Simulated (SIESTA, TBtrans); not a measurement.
# Transport through 13 atomic layers of Ge(001), Ge-terminated, between Pt(100) leads (relaxed at zero bias, lead layers held), part 2 of 3

A study of how the conductance of 13 atomic layers of Ge(001), Ge-terminated, between Pt(100) leads (relaxed at zero bias, lead layers held) changes with the level of theory. The current runs along the third cell vector; the first and last atoms are layers of the leads.

SIESTA 5.4.2 and TBtrans 5.4.2; PBE, numerical atomic orbitals (DZP), PseudoDojo norm-conserving files converted to PSML; other levels are named step by step (the session's first sound run).

So far. Step 2 (Relaxation with the leads held): The path lists 5 of the run's 6 geometries; the energy of the last one is missing from the table. From the first geometry to the last the energy changes by -0.411 eV. Step 3 (One principal layer of the lead): SIESTA lists orbital radii in bohr. The longest on the lead's atoms, 6.39 bohr, is 3.38 Å, so two such orbitals overlap up to 6.77 Å; the nearest atoms of layers two apart are 10.12 Å apart.

## 4. Self-consistent junction, 0 V, case PBE, DZP, periodic

This step: PBE, numerical atomic orbitals (DZP), PseudoDojo norm-conserving files converted to PSML; periodic run of the junction (SIESTA 5.4.2).

System of this step: 13 atomic layers of Ge(001), Ge-terminated, between Pt(100) leads as built, then relaxed. The cell holds 39 atoms: 26 Pt and 13 Ge. Cell: a = 3.970 Å, b = 3.970 Å, c = 44.974 Å, α = 90.0°, β = 90.0°, γ = 90.0°. Regions: left electrode layer, 8 atoms (8 Pt); scattering region, 23 atoms (10 Pt and 13 Ge); right electrode layer, 8 atoms (8 Pt). The structure's axis is c.

The junction runs as a periodic cell, and its Hamiltonian is saved for the transmission.

File DEV.fdf:

```
SystemLabel DEV
NumberOfAtoms 39
NumberOfSpecies 2
%block ChemicalSpeciesLabel
  1 78 Pt
  2 32 Ge
%endblock ChemicalSpeciesLabel
LatticeConstant 1.0 Ang
%block LatticeVectors
  3.970000 0.000000 0.000000
  0.000000 3.970000 0.000000
  0.000000 0.000000 44.974065
%endblock LatticeVectors
AtomicCoordinatesFormat Ang
%block AtomicCoordinatesAndAtomicSpecies
  0.000000 0.000000 0.992500 1
  1.985000 1.985000 0.992500 1
  1.985000 0.000000 2.977500 1
  0.000000 1.985000 2.977500 1
  0.000000 0.000000 4.962500 1
  1.985000 1.985000 4.962500 1
  1.985000 0.000000 6.947500 1
  0.000000 1.985000 6.947500 1
  -0.000000 -0.000000 8.928942 1
  1.985000 1.985000 8.912832 1
  1.985000 -0.000000 10.861580 1
  0.000000 1.985000 10.988519 1
  -0.000000 -0.000000 12.521679 2
  1.985000 -0.000000 14.164763 2
  1.985000 1.985000 15.621340 2
  -0.000000 1.985000 17.106263 2
  0.000000 -0.000000 18.559729 2
  1.985000 0.000000 20.028374 2
  1.985000 1.985000 21.494436 2
  0.000000 1.985000 22.960504 2
  0.000000 0.000000 24.429158 2
  1.985000 0.000000 25.882775 2
  1.985000 1.985000 27.367648 2
  -0.000000 1.985000 28.824753 2
  0.000000 -0.000000 30.467469 2
  1.985000 0.000000 32.001675 1
  -0.000000 1.985000 32.131002 1
  -0.000000 -0.000000 34.064886 1
  1.985000 1.985000 34.082907 1
  1.985000 -0.000000 36.060691 1
  -0.000000 1.985000 36.039213 1
  0.000000 0.000000 38.026565 1
  1.985000 1.985000 38.026565 1
  1.985000 0.000000 40.011565 1
  0.000000 1.985000 40.011565 1
  0.000000 0.000000 41.996565 1
  1.985000 1.985000 41.996565 1
  1.985000 0.000000 43.981565 1
  0.000000 1.985000 43.981565 1
%endblock AtomicCoordinatesAndAtomicSpecies
XC.Functional GGA
XC.Authors PBE
PAO.BasisSize DZP
PAO.EnergyShift 0.01 Ry
PAO.SplitNorm 0.15
Mesh.Cutoff 300 Ry
ElectronicTemperature 300 K
Spin non-polarized
MaxSCFIterations 200
SCF.MustConverge true
SCF.DM.Tolerance 0.0001
SCF.H.Tolerance 0.001 eV
SCF.Mixer.Method Pulay
SCF.Mixer.Weight 0.05
SCF.Mixer.History 10
WriteMullikenPop 1
%block kgrid.MonkhorstPack
  8 0 0 0.0
  0 8 0 0.0
  0 0 2 0.0
%endblock kgrid.MonkhorstPack
%block TS.Elecs
  Left
  Right
%endblock TS.Elecs
%block TS.Elec.Left
  HS ELEC.TSHS
  DM-init bulk
  chemical-potential Left
  semi-inf-direction -A3
  electrode-position 1
  bulk true
  Eta 0.0001 eV
  Out-of-core false
  tbt.Out-of-core false
%endblock TS.Elec.Left
%block TS.Elec.Right
  HS ELEC.TSHS
  DM-init bulk
  chemical-potential Right
  semi-inf-direction +A3
  electrode-position end -1
  bulk true
  Eta 0.0001 eV
  Out-of-core false
  tbt.Out-of-core false
%endblock TS.Elec.Right
%block TS.ChemPots
  Left
  Right
%endblock TS.ChemPots
%block TS.ChemPot.Left
  mu V/2
  contour.eq
    begin
      C-Left
      T-Left
    end
%endblock TS.ChemPot.Left
%block TS.Contour.C-Left
  part circle
  from -120.0 eV + V/2 to -10 kT + V/2
  points 40
  method g-legendre
%endblock TS.Contour.C-Left
%block TS.Contour.T-Left
  part tail
  from prev to inf
  points 10
  method g-fermi
%endblock TS.Contour.T-Left
%block TS.ChemPot.Right
  mu -V/2
  contour.eq
    begin
      C-Right
      T-Right
    end
%endblock TS.ChemPot.Right
%block TS.Contour.C-Right
  part circle
  from -120.0 eV - V/2 to -10 kT - V/2
  points 40
  method g-legendre
%endblock TS.Contour.C-Right
%block TS.Contour.T-Right
  part tail
  from prev to inf
  points 10
  method g-fermi
%endblock TS.Contour.T-Right
TS.Elecs.Neglect.Principal true
TS.Contours.Eq.Pole 2.5 eV
%block TS.Contours.nEq
  neq
%endblock TS.Contours.nEq
%block TS.Contour.nEq.neq
  part line
  from -|V|/2 - 5 kT to |V|/2 + 5 kT
  delta 0.02 eV
  method mid-rule
%endblock TS.Contour.nEq.neq
Diag.ParallelOverK true
SaveElectrostaticPotential true
DM.UseSaveDM true
SolutionMethod diagon
TS.HS.Save true
```

On the command line:

```
OMP_NUM_THREADS=1 mpirun -n 4 siesta DEV.fdf > periodic.scf0.out
```

What it wrote:

```text
[set-up: chosen lines alone; mixer, timer, moment and ruler lines and repeats of a warning are left out throughout]
                           *  WELCOME TO SIESTA  *
reinit: Reading from file DEV.fdf
reinit: System Label: DEV
Semicore shell(s) with  8 electrons included in the valence for Pt
Semicore shell(s) with 10 electrons included in the valence for Ge
# WARNING: This information might be incomplete!
siesta: System type = bulk
initatomlists: Number of atoms, orbitals, and projectors:     39   728  1066
redata: Spin configuration                          = none
redata: Mesh Cutoff                                 =   300.0000 Ry
redata: Max. number of SCF Iter                     =      200
Total number of electrons:   650.000000
siesta: k-grid: Number of k-points = 77
Attempting to read DM from file... Failed...
InitMesh: MESH = 48 x 48 x 480 = 1105920
InitMesh: Mesh cutoff (required, used) =   300.000   314.818 Ry
[...]
iscf     Eharris(eV)        E_KS(eV)     FreeEng(eV)     dDmax    Ef(eV) dHmax(eV)
   scf:    1   -97561.438512  -115158.875068  -115158.947550  0.992684 -0.083208668.117669
   scf:    2  1814569.969908   476489.524828   476489.491464 54.112483 -1.715249**********
   scf:    3  -156497.285717  -122886.528687  -122886.590116 54.226941 -1.972769194.144065
   scf:    4  -119979.297512  -122373.535589  -122373.615800  0.643562 -1.840249309.746527
   scf:    5  -122816.547631  -122905.499435  -122905.579731  0.279132 -1.845794243.533953
   scf:    6  -123970.238110  -123674.595357  -123674.681494  0.246991 -1.815304130.516580
   scf:    7  -123852.239136  -123897.822997  -123897.924172  0.313021 -1.787403 22.244704
   scf:    8  -123902.484363  -123904.470698  -123904.572908  0.055231 -1.807703 18.346015
   scf:    9  -123813.588810  -123896.387321  -123896.489724  0.354046 -2.054773 49.497101
   scf:   10  -123902.435738  -123899.471315  -123899.573677  0.007748 -2.056345 47.660346
   scf:   11  -123937.387935  -123929.057202  -123929.159284  0.130841 -2.391341 29.072871
   scf:   12  -123889.394912  -123915.505179  -123915.608542  0.100901 -2.590240 37.784844
   scf:   13  -123878.190362  -123933.886857  -123933.995639  0.105830 -2.713889 22.036012
   scf:   14  -123949.842439  -123945.283048  -123945.390738  0.040891 -2.750148  6.313075
   scf:   15  -123946.959628  -123946.575202  -123946.684281  0.024041 -2.785931  1.720395
   scf:   16  -123945.218079  -123946.244471  -123946.353823  0.013622 -2.798550  4.924209
   scf:   17  -123946.699062  -123946.653821  -123946.763491  0.008366 -2.807415  1.220606
   scf:   18  -123946.676398  -123946.669238  -123946.779108  0.002706 -2.807866  0.556687
   scf:   19  -123946.670961  -123946.671868  -123946.781990  0.002894 -2.812590  0.380209
   scf:   20  -123946.674556  -123946.674143  -123946.784524  0.003319 -2.816549  0.213806
   scf:   21  -123946.673147  -123946.674217  -123946.784731  0.001560 -2.819467  0.245453
   scf:   22  -123946.681190  -123946.678473  -123946.789194  0.003280 -2.816864  0.089560
   scf:   23  -123946.679074  -123946.678888  -123946.789668  0.000978 -2.816813  0.091112
   scf:   24  -123946.679175  -123946.679075  -123946.789899  0.000573 -2.817055  0.060663
   scf:   25  -123946.679266  -123946.679220  -123946.790096  0.000713 -2.816548  0.045543
   scf:   26  -123946.679253  -123946.679275  -123946.790181  0.000532 -2.816069  0.054834
   scf:   27  -123946.679229  -123946.679270  -123946.790206  0.000308 -2.816651  0.050016
   scf:   28  -123946.679234  -123946.679287  -123946.790241  0.000206 -2.816575  0.024818
   scf:   29  -123946.679226  -123946.679283  -123946.790237  0.000197 -2.816859  0.032511
   scf:   30  -123946.679271  -123946.679288  -123946.790266  0.000250 -2.817122  0.013556
   scf:   31  -123946.679259  -123946.679274  -123946.790273  0.000150 -2.817495  0.012418
   scf:   32  -123946.679244  -123946.679260  -123946.790279  0.000139 -2.817687  0.011203
   scf:   33  -123946.679254  -123946.679258  -123946.790285  0.000123 -2.817734  0.007943
   scf:   34  -123946.679256  -123946.679257  -123946.790289  0.000127 -2.817727  0.003509
   scf:   35  -123946.679255  -123946.679256  -123946.790290  0.000100 -2.817725  0.001813
   scf:   36  -123946.679254  -123946.679255  -123946.790291  0.000030 -2.817721  0.001947
   scf:   37  -123946.679246  -123946.679251  -123946.790292  0.000066 -2.817693  0.001681
   scf:   38  -123946.679247  -123946.679249  -123946.790292  0.000017 -2.817701  0.000875
SCF Convergence by DM+H criterion
max |DM_out - DM_in|         :     0.0000173906
max |H_out - H_in|      (eV) :     0.0008753050
SCF cycle converged after 38 iterations
[...]
siesta: E_KS(eV) =          -123946.6792
[...]
Max    0.354701    constrained
[...]
siesta: Final energy (eV):
siesta:  Band Struct. =  -19516.973790
siesta:       Kinetic =   50100.996037
siesta:       Hartree =  220214.309796
siesta:         Edftu =       0.000000
siesta:       Eso     =       0.000000
siesta:    Ext. field =       0.000000
siesta:         Exch. =  -23103.406830
siesta:         Corr. =   -1426.897205
siesta:     Bulk bias =       0.000000
siesta:   Exch.-corr. =  -24530.304034
siesta:  Ion-electron = -492843.067600
siesta:       Ion-ion =  123111.386552
siesta:       Ekinion =       0.000000
siesta: D3 dispersion =       0.000000
siesta:         Total = -123946.679249
siesta:         Fermi =      -2.817701
[...]
WARNING: BASIS_ENTHALPY and BASIS_HARRIS_ENTHALPY files are deprecated. They will be removed in future releases.
[...]
Job completed
Job completed
```

It took 24 min on 4 MPI ranks of Arm Neoverse V1, shared host; peak memory 1.7 GiB.

This step gave:

```
free energy  : -123946.7903 eV
Fermi energy : -2.818 eV
orbitals     : 728
lead step    : -0.003318 eV
```

This run is periodic; the leads' self-energies come in only at the next step. Counted from each run's Fermi level, the end layer's on-site energies lie 0.0033 eV from those of the bulk electrode, a small step on average. The largest force on an atom between the electrode layers is 0.35 eV/Å.

## 5. Transmission at zero bias, case PBE, DZP, periodic

This step: PBE, numerical atomic orbitals (DZP), PseudoDojo norm-conserving files converted to PSML; Hamiltonian of the periodic cell between leads' self-energies (TBtrans 5.4.2).

With the Hamiltonian fixed, the transmission follows on an energy grid along the real axis; no further self-consistency is needed.

File TBT.fdf:

```
TS.Voltage 0 eV
TBT.HS DEV.TSHS
%block TBT.k
  14 0 0 0.0
  0 14 0 0.0
  0 0 1 0.0
%endblock TBT.k
%block TBT.Contour.line
  from -1.02 eV to 1.02 eV
  delta 0.04 eV
  method mid-rule
%endblock TBT.Contour.line
TBT.T.Bulk true
TBT.DOS.Gf true
TBT.T.Eig 0
TBT.Elecs.Eta 0.0001 eV
%include DEV.fdf
```

On the command line:

```
OMP_NUM_THREADS=1 mpirun -n 4 tbtrans TBT.fdf > periodic.tbt0.out
```

What it wrote:

```text
[set-up: chosen lines alone; mixer, timer, moment and ruler lines and repeats of a warning are left out throughout]
                           *  WELCOME TO TBtrans  *
reinit: Reading from file TBT.fdf
reinit: System Label: DEV
tbt: Number of transport k-points = 100
tbt: Electronic temperature (reference)             =  300.0000 K
tbt: No applied bias
tbt:           >> Electrodes <<
tbt: >> Left
tbt:   Chemical shift                               =    0.000000 eV
tbt:   Electronic temperature                       =  300.000000 K
tbt:   Electrode self-energy imaginary Eta          =  0.1000E-03 eV
tbt: >> Right
tbt:   Chemical shift                               =    0.000000 eV
tbt:   Electronic temperature                       =  300.000000 K
tbt:   Electrode self-energy imaginary Eta          =  0.1000E-03 eV
ts:              >> TBtrans contour <<
 Left principal cell is perfect!
 Right principal cell is perfect!
Region (23): [A]-device
  [ 9 -- 31 ]
  [ 1 -- 8 ]
  [ 9 -- 14 ]
  [ 32 -- 39 ]
  [ 25 -- 31 ]
Region (5): [TRI] device region
tbt: [memory] sum of electrode and sparse: 16.356 MB
tbt: Estimated file size of DEV.TBT.nc: 14.232 MB
[...]
Currents (ensure entire Fermi function window):
Left -> Right, V [V] / I [A]:  0.00000     V /  0.00000     A
Left -> Right, V [V] / P [W]:  0.00000     V /  0.00000     W
```

Run time: 9.5 min. Hardware: 4 MPI ranks; peak memory 0.27 GiB.

This step gave:

```
transmission at the Fermi level : 0.1190
open channels of the lead       : 4.118
conductance                     : 0.1201 G₀
conductance per area            : 5.91e13 S/m²
```

One spin. The transmission by energy, zero at the Fermi level:

| energy (eV) | transmission |
| --- | --- |
| -1.000 | 0.289 |
| -0.920 | 0.284 |
| -0.880 | 0.236 |
| -0.800 | 0.186 |
| -0.720 | 0.157 |
| -0.640 | 0.179 |
| -0.600 | 0.172 |
| -0.520 | 0.165 |
| -0.440 | 0.106 |
| -0.360 | 0.109 |
| -0.320 | 0.139 |
| -0.280 | 0.162 |
| -0.240 | 0.143 |
| -0.160 | 0.115 |
| -0.120 | 0.131 |
| -0.040 | 0.121 |
| 0.000 | 0.119 |
| 0.040 | 0.122 |
| 0.120 | 0.0989 |
| 0.160 | 0.101 |
| 0.240 | 0.0808 |
| 0.320 | 0.0678 |
| 0.360 | 0.0600 |
| 0.440 | 0.0634 |
| 0.520 | 0.0792 |
| 0.600 | 0.116 |
| 0.640 | 0.121 |
| 0.720 | 0.126 |
| 0.800 | 0.156 |
| 0.880 | 0.192 |
| 0.920 | 0.197 |
| 1.000 | 0.226 |

At the mean Fermi level; k in fractions of b1, b2. Transmission by k, the first 40 of 100 rows:

| k1 | k2 | weight | t |
| --- | --- | --- | --- |
| -0.4286 | 0 | 0.0102 | 0.188 |
| -0.3571 | 0 | 0.0102 | 0.1467 |
| -0.2857 | 0 | 0.0102 | 0.1191 |
| -0.2143 | 0 | 0.0102 | 0.2569 |
| -0.1429 | 0 | 0.0102 | 0.261 |
| -0.07143 | 0 | 0.0102 | 1.465 |
| 0 | 0 | 0.005102 | 0.8155 |
| 0.5 | 0 | 0.005102 | 0.1242 |
| -0.4286 | 0.07143 | 0.0102 | 0.1421 |
| -0.3571 | 0.07143 | 0.0102 | 0.1154 |
| -0.2857 | 0.07143 | 0.0102 | 0.0768 |
| -0.2143 | 0.07143 | 0.0102 | 0.5005 |
| -0.1429 | 0.07143 | 0.0102 | 0.2734 |
| -0.07143 | 0.07143 | 0.0102 | 0.261 |
| 0 | 0.07143 | 0.0102 | 1.438 |
| 0.07143 | 0.07143 | 0.0102 | 0.261 |
| 0.1429 | 0.07143 | 0.0102 | 0.2734 |
| 0.2143 | 0.07143 | 0.0102 | 0.5005 |
| 0.2857 | 0.07143 | 0.0102 | 0.0768 |
| 0.3571 | 0.07143 | 0.0102 | 0.1154 |
| 0.4286 | 0.07143 | 0.0102 | 0.1421 |
| 0.5 | 0.07143 | 0.0102 | 0.04989 |
| -0.4286 | 0.1429 | 0.0102 | 0.003142 |
| -0.3571 | 0.1429 | 0.0102 | 6.47e-4 |
| -0.2857 | 0.1429 | 0.0102 | 0.01265 |
| -0.2143 | 0.1429 | 0.0102 | 0.01823 |
| -0.1429 | 0.1429 | 0.0102 | 0.5359 |
| -0.07143 | 0.1429 | 0.0102 | 0.2709 |
| 0 | 0.1429 | 0.0102 | 0.2614 |
| 0.07143 | 0.1429 | 0.0102 | 0.2709 |
| 0.1429 | 0.1429 | 0.0102 | 0.5359 |
| 0.2143 | 0.1429 | 0.0102 | 0.01823 |
| 0.2857 | 0.1429 | 0.0102 | 0.01265 |
| 0.3571 | 0.1429 | 0.0102 | 6.47e-4 |
| 0.4286 | 0.1429 | 0.0102 | 0.003142 |
| 0.5 | 0.1429 | 0.0102 | 0.001292 |
| -0.4286 | 0.2143 | 0.0102 | 1.72e-4 |
| -0.3571 | 0.2143 | 0.0102 | 1.75e-4 |
| -0.2857 | 0.2143 | 0.0102 | 0.00446 |
| -0.2143 | 0.2143 | 0.0102 | 0.009654 |

Mulliken DOS an atom, one spin over height of the atomic layer and energy from the Fermi level.

Ten even steps from '_' (0.02 states/eV) to '@' (1.29 states/eV), each cell a mean:
```
....__________________________..____
....__________________________....__
....________________________........
....__________________________......
....__________________________......
....__________________________......
--..__________________________..::..
::..__________________________::::--
--..__________________________..--==
++::__..__________________..__::++**
**--__..__________________..__--++%%
##--__..__________________..__--**@@
%%==__..__________________..__==##@@
%%==__..__________________..__==%%@@
##==__..__________________..__==****
**==__..__________________..__==**++
**==__..__________________..__==**++
**==__..__________________..__==**++
**==__..__________________..__==**--
++==__..__________________..__==++--
++==__--::..::::..::::..::--__==++==
++==__::........__........::__==++==
```
Columns: height of the atomic layer (Å) from 8.92 to 36.0 (not evenly spaced); rows upwards: energy from the Fermi level (eV) from -1 to 1.

One spin. The open channels of the lead by energy, zero at the Fermi level:

| energy (eV) | open channels of the lead |
| --- | --- |
| -1.000 | 3.94 |
| -0.960 | 3.92 |
| -0.880 | 3.98 |
| -0.840 | 3.83 |
| -0.800 | 3.92 |
| -0.720 | 4.00 |
| -0.680 | 3.92 |
| -0.640 | 4.12 |
| -0.560 | 4.46 |
| -0.520 | 4.26 |
| -0.440 | 4.26 |
| -0.400 | 4.26 |
| -0.360 | 4.38 |
| -0.280 | 4.67 |
| -0.240 | 4.79 |
| -0.200 | 5.02 |
| -0.120 | 4.89 |
| -0.080 | 4.75 |
| -0.040 | 4.44 |
| 0.000 | 4.12 |
| 0.040 | 3.74 |
| 0.080 | 3.53 |
| 0.120 | 3.07 |
| 0.200 | 2.47 |
| 0.240 | 2.45 |
| 0.280 | 2.37 |
| 0.360 | 1.88 |
| 0.400 | 1.86 |
| 0.440 | 1.87 |
| 0.520 | 1.58 |
| 0.560 | 1.58 |
| 0.640 | 1.70 |
| 0.680 | 1.74 |
| 0.720 | 1.78 |
| 0.800 | 1.70 |
| 0.840 | 1.70 |
| 0.880 | 1.70 |
| 0.960 | 1.70 |
| 1.000 | 1.70 |

One spin; device region. Density of states, device against energy, zero at the Fermi level; read off at these points:

| energy (eV) | density of states, device (states/eV) |
| --- | --- |
| -1.000 | 7.94 |
| -0.960 | 8.47 |
| -0.920 | 15.4 |
| -0.880 | 8.68 |
| -0.840 | 7.69 |
| -0.800 | 7.57 |
| -0.720 | 7.51 |
| -0.680 | 8.69 |
| -0.640 | 8.42 |
| -0.560 | 8.54 |
| -0.520 | 8.65 |
| -0.440 | 8.16 |
| -0.400 | 8.07 |
| -0.360 | 8.64 |
| -0.280 | 9.39 |
| -0.240 | 9.94 |
| -0.200 | 12.2 |
| -0.120 | 9.80 |
| -0.080 | 9.01 |
| -0.040 | 8.98 |
| 0.000 | 8.38 |
| 0.040 | 7.78 |
| 0.080 | 8.14 |
| 0.120 | 7.61 |
| 0.200 | 4.66 |
| 0.240 | 4.53 |
| 0.280 | 3.94 |
| 0.320 | 5.01 |
| 0.360 | 3.06 |
| 0.400 | 4.24 |
| 0.440 | 3.29 |
| 0.520 | 2.67 |
| 0.560 | 2.65 |
| 0.640 | 3.05 |
| 0.680 | 2.59 |
| 0.720 | 2.56 |
| 0.800 | 2.47 |
| 0.840 | 2.47 |
| 0.880 | 2.40 |
| 0.960 | 2.44 |
| 1.000 | 2.63 |

The conductance is 0.120 G0. By hand: With G0 = 2e²/h = 77.48 µS, G = 0.120 × 77.48 µS = 9.31 µS, a resistance of 107 kΩ a cell. Per area that is a resistance of 0.0169 Ω µm².

## 6. The junction at zero bias, case basis SZP

This step: PBE, numerical atomic orbitals (SZP), PseudoDojo norm-conserving files converted to PSML; periodic run of the junction (SIESTA 5.4.2).

Changed here: basis SZP. A smaller basis is cheaper as a rule and a larger one more complete; the conductance shows what that is worth. The electrode was run again at this level first.

Edit DEV.fdf of step 4 so:

```diff
@@ -57,3 +57,3 @@
 XC.Authors PBE
-PAO.BasisSize DZP
+PAO.BasisSize SZP
 PAO.EnergyShift 0.01 Ry
@@ -88,3 +88,3 @@
   Eta 0.0001 eV
-  Out-of-core false
+  Out-of-core true
   tbt.Out-of-core false
@@ -99,3 +99,3 @@
   Eta 0.0001 eV
-  Out-of-core false
+  Out-of-core true
   tbt.Out-of-core false
```

On the command line:

```
OMP_NUM_THREADS=1 mpirun -n 4 siesta DEV.fdf > szp.scf0.out
```

What it wrote:

```text
[...]
initatomlists: Number of atoms, orbitals, and projectors:     39   520  1066
siesta: k-grid: Number of k-points = 77
Attempting to read DM from file... Failed...
InitMesh: MESH = 48 x 48 x 480 = 1105920
[...]
iscf     Eharris(eV)        E_KS(eV)     FreeEng(eV)     dDmax    Ef(eV) dHmax(eV)
[...]
scf:   35  -123938.754029  -123938.754032  -123938.865982  0.000038 -2.902286  0.002707
   scf:   36  -123938.754026  -123938.754029  -123938.865982  0.000035 -2.902297  0.001053
   scf:   37  -123938.754024  -123938.754027  -123938.865983  0.000039 -2.902319  0.001082
   scf:   38  -123938.754027  -123938.754027  -123938.865983  0.000010 -2.902316  0.000561
[...]
SCF Convergence by DM+H criterion
max |DM_out - DM_in|         :     0.0000100420
max |H_out - H_in|      (eV) :     0.0005609771
SCF cycle converged after 38 iterations
siesta:         Total = -123938.754027
siesta:         Fermi =      -2.902316
Job completed
```

The job ended after 9.2 min (4 MPI ranks; peak memory 1.4 GiB).

Numbers from this step:

```yaml
free_energy: -123938.8660 eV
fermi_energy: -2.902 eV
orbitals: 520
lead_step: -0.005290 eV
```

Counted from each run's Fermi level, the end layer's on-site energies lie 0.0053 eV from those of the bulk electrode, a small step on average. The largest force on an atom between the electrode layers is 0.41 eV/Å.

[end of part 2 of 3]

[Logs are printed without paths, hosts, clocks, repeated set-up lines and the standing remarks that a program may print on its own settings, such as how far it seeks lower states.]

[Hosts, paths, dates, database ids (printed as entryN), source tags and the programs' standing remarks are cut or masked in the printed files.]

[The hand estimate by Mott's formula is printed only where it lies within 25 % of the full integral.]
